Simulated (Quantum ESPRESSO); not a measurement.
# two Co on Sn sites of SnO2, 5.84 Å apart: which magnetic order is lowest, part 2 of 2

Wanted: the moments of two Co on Sn sites of SnO2, 5.84 Å apart and the energy of each order that was tried.

Quantum ESPRESSO 7.5; PBE; plane waves with GBRV 1.5 PBE potentials, no spin-orbit coupling.

So far, absolute magnetization (μB): step 2 (run 1 (ferro ++)) 2.48.

### Step 3. Run 2 (antiferro +−)

pw.in

```
&CONTROL
  calculation = 'scf'
  prefix = 'pwscf'
  outdir = './tmp'
  pseudo_dir = './pseudo'
  disk_io = 'nowf'
/
&SYSTEM
  ibrav = 0
  celldm(1) = 8
  nat = 18
  ntyp = 4
  ecutwfc = 40
  ecutrho = 280
  nbnd = 103
  occupations = 'smearing'
  smearing = 'fd'
  degauss = 0.00367493
  nspin = 2
  starting_magnetization(1) = 0.1588
  starting_magnetization(2) = 0
  starting_magnetization(3) = 0
  starting_magnetization(4) = -0.1588
/
&ELECTRONS
  conv_thr = 3.6d-08
  electron_maxstep = 150
  mixing_beta = 0.3
/
ATOMIC_SPECIES
Co1    58.9332 co_pbe_v1.2.uspp.F.UPF
Sn    118.7100 sn_pbe_v1.4.uspp.F.UPF
O      15.9990 o_pbe_v1.2.uspp.F.UPF
Co2    58.9332 co_pbe_v1.2.uspp.F.UPF
CELL_PARAMETERS alat
   1.1189540815440    0.0000000000000    0.0000000000000
   0.0000000000000    1.1189540815440    0.0000000000000
   0.0000000000000    0.0000000000000    2.2577502873966
ATOMIC_POSITIONS crystal
Co1     0.0000000000    0.0000000000    0.0000000000
Sn      0.5000000000    0.5000000000    0.1666666700
O       0.3070000000    0.3070000000    0.0000000000
O       0.6930000000    0.6930000000    0.0000000000
O       0.8070000000    0.1930000000    0.1666666700
O       0.1930000000    0.8070000000    0.1666666700
Sn      0.0000000000    0.0000000000    0.3333333300
Co2     0.5000000000    0.5000000000    0.5000000000
O       0.3070000000    0.3070000000    0.3333333300
O       0.6930000000    0.6930000000    0.3333333300
O       0.8070000000    0.1930000000    0.5000000000
O       0.1930000000    0.8070000000    0.5000000000
Sn      0.0000000000    0.0000000000    0.6666666700
Sn      0.5000000000    0.5000000000    0.8333333300
O       0.3070000000    0.3070000000    0.6666666700
O       0.6930000000    0.6930000000    0.6666666700
O       0.8070000000    0.1930000000    0.8333333300
O       0.1930000000    0.8070000000    0.8333333300
K_POINTS automatic
5 5 3 0 0 0
```

Launch:

```sh
OMP_NUM_THREADS=1 mpirun -n 4 pw.x -nk 4 -in pw.in > pw.out
```

What it wrote:

```text
[banner, memory and clock lines left out]
Program PWSCF v.7.5 starts

     Message from routine setup:
     using ibrav=0 with symmetry is DISCOURAGED, use correct ibrav instead

     bravais-lattice index     =            0
     lattice parameter (alat)  =       8.0000  a.u.
     unit-cell volume          =    1447.3394 (a.u.)^3
     number of atoms/cell      =           18
     number of atomic types    =            4
     number of electrons       =       162.00
     number of Kohn-Sham states=          103
     kinetic-energy cutoff     =      40.0000  Ry
     charge density cutoff     =     280.0000  Ry
     scf convergence threshold =      3.6E-08
     mixing beta               =       0.3000
     number of iterations used =            8  plain     mixing
     Exchange-correlation= SLA  PW   PBE  PBE
                           (   1   4   3   4   0   0   0)

     celldm(1)=   8.000000  celldm(2)=   0.000000  celldm(3)=   0.000000
     celldm(4)=   0.000000  celldm(5)=   0.000000  celldm(6)=   0.000000

     crystal axes: (cart. coord. in units of alat)
               a(1) = (   1.118954   0.000000   0.000000 )
               a(2) = (   0.000000   1.118954   0.000000 )
               a(3) = (   0.000000   0.000000   2.257750 )

     reciprocal axes: (cart. coord. in units 2 pi/alat)
               b(1) = (  0.893692  0.000000  0.000000 )
               b(2) = (  0.000000  0.893692  0.000000 )
               b(3) = (  0.000000  0.000000  0.442919 )

     PseudoPot. # 1 for Co read from file:
     co_pbe_v1.2.uspp.F.UPF
     Pseudo is Ultrasoft + core correction, Zval = 17.0

     PseudoPot. # 2 for Sn read from file:
     sn_pbe_v1.4.uspp.F.UPF
     Pseudo is Ultrasoft + core correction, Zval = 14.0

     PseudoPot. # 3 for O  read from file:
     o_pbe_v1.2.uspp.F.UPF
     Pseudo is Ultrasoft + core correction, Zval =  6.0

     PseudoPot. # 4 for Co read from file:
     co_pbe_v1.2.uspp.F.UPF
     Pseudo is Ultrasoft + core correction, Zval = 17.0

     atomic species   valence    mass     pseudopotential
     Co1              17.00    58.93320     Co( 1.00)
     Sn               14.00   118.71000     Sn( 1.00)
     O                 6.00    15.99900     O ( 1.00)
     Co2              17.00    58.93320     Co( 1.00)

     Starting magnetic structure
     atomic species   magnetization
     Co1             0.159
     Sn              0.000
     O               0.000
     Co2            -0.159

      8 Sym. Ops., with inversion, found

   Cartesian axes

     site n.     atom                  positions (alat units)
         1        Co1    tau(   1) = (   0.0000000   0.0000000   0.0000000  )
         2        Sn     tau(   2) = (   0.5594770   0.5594770   0.3762917  )
         3        O      tau(   3) = (   0.3435189   0.3435189   0.0000000  )
         4        O      tau(   4) = (   0.7754352   0.7754352   0.0000000  )
         5        O      tau(   5) = (   0.9029959   0.2159581   0.3762917  )
         6        O      tau(   6) = (   0.2159581   0.9029959   0.3762917  )
         7        Sn     tau(   7) = (   0.0000000   0.0000000   0.7525834  )
         8        Co2    tau(   8) = (   0.5594770   0.5594770   1.1288751  )
         9        O      tau(   9) = (   0.3435189   0.3435189   0.7525834  )
        10        O      tau(  10) = (   0.7754352   0.7754352   0.7525834  )
        11        O      tau(  11) = (   0.9029959   0.2159581   1.1288751  )
        12        O      tau(  12) = (   0.2159581   0.9029959   1.1288751  )
        13        Sn     tau(  13) = (   0.0000000   0.0000000   1.5051669  )
        14        Sn     tau(  14) = (   0.5594770   0.5594770   1.8814586  )
        15        O      tau(  15) = (   0.3435189   0.3435189   1.5051669  )
        16        O      tau(  16) = (   0.7754352   0.7754352   1.5051669  )
        17        O      tau(  17) = (   0.9029959   0.2159581   1.8814586  )
        18        O      tau(  18) = (   0.2159581   0.9029959   1.8814586  )

     number of k points=    18  Fermi-Dirac smearing, width (Ry)=  0.0037
                       cart. coord. in units 2pi/alat
        k(    1) = (   0.0000000   0.0000000   0.0000000), wk =   0.0133333
        k(    2) = (   0.0000000   0.0000000   0.1476396), wk =   0.0266667
        k(    3) = (   0.0000000   0.1787383   0.0000000), wk =   0.0533333
        k(    4) = (   0.0000000   0.1787383   0.1476396), wk =   0.1066667
        k(    5) = (   0.0000000   0.3574767   0.0000000), wk =   0.0533333
        [... 13 further k-points ...]

     Dense  grid:   114485 G-vectors     FFT dimensions: (  48,  48, 100)

     Smooth grid:    49409 G-vectors     FFT dimensions: (  40,  40,  75)

     Check: negative core charge=   -0.000011
     Generating pointlists ...
     new r_m :   0.1999 (alat units)  1.5993 (a.u.) for type    1
     new r_m :   0.1999 (alat units)  1.5993 (a.u.) for type    2
     new r_m :   0.1999 (alat units)  1.5993 (a.u.) for type    3
     new r_m :   0.1999 (alat units)  1.5993 (a.u.) for type    4

     Initial potential from superposition of free atoms

     starting charge     155.9998, renormalised to     162.0000
     Starting wfcs are  110 randomized atomic wfcs

     Self-consistent Calculation

     iteration #  1     ecut=    40.00 Ry     beta= 0.30
     Davidson diagonalization with overlap
     ethr =  1.00E-02,  avg # of iterations =  3.2

     total energy              =   -1606.96425446 Ry
     estimated scf accuracy    <      40.49951527 Ry

     total magnetization       =     0.00 Bohr mag/cell
     absolute magnetization    =     5.21 Bohr mag/cell

     iteration #  2     ecut=    40.00 Ry     beta= 0.30
     Davidson diagonalization with overlap
     ethr =  1.00E-02,  avg # of iterations =  3.0

     total energy              =   -1620.20040476 Ry
     estimated scf accuracy    <      48.96945643 Ry

     total magnetization       =     0.00 Bohr mag/cell
     absolute magnetization    =     0.48 Bohr mag/cell

     [... further iterations left out ...]

     iteration # 31     ecut=    40.00 Ry     beta= 0.30
     Davidson diagonalization with overlap
     ethr =  3.65E-11,  avg # of iterations =  1.1

     total energy              =   -1621.35077656 Ry
     estimated scf accuracy    <       0.00000006 Ry

     total magnetization       =    -0.01 Bohr mag/cell
     absolute magnetization    =     2.90 Bohr mag/cell

     iteration # 32     ecut=    40.00 Ry     beta= 0.30
     Davidson diagonalization with overlap
     ethr =  3.48E-11,  avg # of iterations =  1.0

     Magnetic moment per site  (integrated on atomic sphere of radius R)
     atom   1 (R=0.200)  charge= 14.3043  magn=  0.9697
     atom   2 (R=0.200)  charge=  9.6774  magn= -0.0000
     atom   3 (R=0.200)  charge=  5.5782  magn=  0.0468
     atom   4 (R=0.200)  charge=  5.5782  magn=  0.0468
     atom   5 (R=0.200)  charge=  5.5825  magn=  0.0204
     atom   6 (R=0.200)  charge=  5.5825  magn=  0.0204
     atom   7 (R=0.200)  charge=  9.6774  magn=  0.0000
     atom   8 (R=0.200)  charge= 14.3043  magn= -0.9758
     atom   9 (R=0.200)  charge=  5.5825  magn= -0.0203
     atom  10 (R=0.200)  charge=  5.5825  magn= -0.0203
     atom  11 (R=0.200)  charge=  5.5783  magn= -0.0466
     atom  12 (R=0.200)  charge=  5.5783  magn= -0.0466
     atom  13 (R=0.200)  charge=  9.6774  magn=  0.0000
     atom  14 (R=0.200)  charge=  9.6774  magn= -0.0000
     atom  15 (R=0.200)  charge=  5.5825  magn= -0.0203
     atom  16 (R=0.200)  charge=  5.5825  magn= -0.0203
     atom  17 (R=0.200)  charge=  5.5825  magn=  0.0204
     atom  18 (R=0.200)  charge=  5.5825  magn=  0.0204

     End of self-consistent calculation

     [... lines left out ...]
     the Fermi energy is     8.3753 ev

!    total energy              =   -1621.35077654 Ry
     estimated scf accuracy    <       0.00000003 Ry
     smearing contrib. (-TS)   =      -0.00442258 Ry
     internal energy E=F+TS    =   -1621.34635397 Ry

     The total energy is F=E-TS. E is the sum of the following terms:
     one-electron contribution =    -773.08740330 Ry
     hartree contribution      =     491.46131159 Ry
     xc contribution           =    -324.98962022 Ry
     ewald contribution        =   -1014.73064202 Ry

     total magnetization       =    -0.01 Bohr mag/cell
     absolute magnetization    =     2.90 Bohr mag/cell

     convergence has been achieved in  32 iterations
```

Run time: 8.3 min. Hardware: 4 MPI ranks of Arm Neoverse V1, shared host; peak memory 1.3 GiB.

Spin moment in the atom's sphere by atom:

| atom | spin moment in the atom's sphere (μB) |
| --- | --- |
| Co1 | 0.970 |
| Sn2 | 0.000 |
| O3 | 0.047 |
| O4 | 0.047 |
| O5 | 0.020 |
| O6 | 0.020 |
| Sn7 | 0.000 |
| Co8 | -0.976 |
| O9 | -0.020 |
| O10 | -0.020 |
| O11 | -0.047 |
| O12 | -0.047 |
| Sn13 | 0.000 |
| Sn14 | 0.000 |
| O15 | -0.020 |
| O16 | -0.020 |
| O17 | 0.020 |
| O18 | 0.020 |

Read from the output:

* smearing term TS: 0.06017 eV
* magnetization: -0.006 μB
* absolute magnetization: 2.896 μB
* final state: antiferromagnetic

Spin density in the ac plane at fractional y = 0.000, with atoms of Co and Sn within 0.2 Å of it.

Ten even steps from '0' (0.0 e/Å³) to '9' (2.6 e/Å³), each cell a mean:
```
32000000000013
00000000000000
00000000000000
00000000000000
00000000000000
00000000000000
00000000000000
00000000000000
00000000000000
00000000000000
00000000000000
00000000000000
00000000000000
00000000000000
00000000000000
00000000000000
00000000000000
00000000000000
00000000000000
00000000000000
00000000000000
00000000000000
00000000000000
95100000000027
```
Columns run along a (4.7 Å), rows up along c (9.6 Å). Atoms in or near the plane, at fractional coordinates: Co at (0.00, 0.00), Sn at (0.00, 0.33), Sn at (0.00, 0.67).

Valence density in the ac plane at fractional y = 0.000, with atoms of Co and Sn within 0.2 Å of it. It is the smooth field of the valence electrons, not physical close to the nuclei.

Values in e/Å³, 24 rows by 14 columns, each cell a mean:
```
24  9  1  0  0  0  0  0  0  0  0  0  3 15
 2  1  0  0  0  0  0  0  0  0  0  0  1  2
 0  0  0  0  0  0  0  0  0  0  0  0  0  0
 0  0  0  0  0  0  0  0  0  0  0  0  0  0
 0  0  0  0  0  0  0  0  0  0  0  0  0  0
 1  1  0  0  0  0  0  0  0  0  0  0  0  1
 6  3  1  0  0  0  0  0  0  0  0  0  2  4
 9  7  2  0  0  0  0  0  0  0  0  1  4  9
 9  6  1  0  0  0  0  0  0  0  0  1  3  7
 3  1  1  0  0  0  0  0  0  0  0  0  1  2
 0  0  0  0  0  0  0  0  0  0  0  0  0  0
 0  0  0  0  0  0  0  0  0  0  0  0  0  0
 0  0  0  0  0  0  0  0  0  0  0  0  0  0
 1  1  0  0  0  0  0  0  0  0  0  0  0  1
 6  3  1  0  0  0  0  0  0  0  0  0  1  4
 9  7  2  0  0  0  0  0  0  0  0  1  4  9
 9  6  1  0  0  0  0  0  0  0  0  1  3  7
 3  1  1  0  0  0  0  0  0  0  0  0  1  2
 0  0  0  0  0  0  0  0  0  0  0  0  0  0
 0  0  0  0  0  0  0  0  0  0  0  0  0  0
 0  0  0  0  0  0  0  0  0  0  0  0  0  0
 1  0  0  0  0  0  0  0  0  0  0  0  0  1
 9  3  1  0  0  0  0  0  0  0  0  0  1  5
38 14  2  0  0  0  0  0  0  0  0  0  4 24
```
Columns run along a (4.7 Å), rows up along c (9.6 Å). Atoms in or near the plane, at fractional coordinates: Co at (0.00, 0.00), Sn at (0.00, 0.33), Sn at (0.00, 0.67).

### Step 4. The states side by side

An order is kept where moments of 0.15 μB or more survive with the typed signs; meshes match where a doubled cell samples the same k points as the first cell.

Orders:

| start | final state | typed order kept | energy over the lowest (meV a seeded atom) | largest site moment (μB) | net moment (μB a cell of the first run) | mesh matched | CPU time (s) |
| --- | --- | --- | --- | --- | --- | --- | --- |
| ferro ++ | ferromagnetic | yes | 0 | 0.791 | 2.065 | yes | 1473 |
| antiferro +- | antiferromagnetic | yes | 0.4788 | 0.9758 | 0.005728 | yes | 1980 |

### Step 5. What came out

```json
{"lowest state found": "ferromagnetic (from ferro ++)", "largest site moment": "0.791 μB", "next state with moments": "antiferromagnetic, 0.479 meV a seeded atom higher"}
```

In words: The two lowest states lie so close that the mesh, the smearing, the functional or spin–orbit coupling could swap them. This is the lowest of 2 collinear or spinless starts, no proof of the ground state. No Hubbard term acts here. In such compounds local and semilocal functionals without one often delocalise the d electrons, and can shrink or lose moments and miss the size, sign and order of the couplings. The smearing term is large for its width, so states at the Fermi level are partly filled: at this level the cell is a metal or has a gap of a few widths at most. The cell was built by rule and the atoms were not relaxed, which can move these energies.

[Logs and program files are shortened in this print: banners, set-up blocks, solver, clock and traceback lines can be left out without a mark of their own.]

[Logs are printed without paths, hosts, clocks, repeated set-up lines and the standing remarks that a program may print on its own settings, such as how far it seeks lower states.]

[Hosts, paths, dates, database ids (printed as entryN), source tags and the programs' standing remarks are cut or masked in the printed files.]

[Where a cell is said to come from a database of computed structures, the database is the Materials Project.]
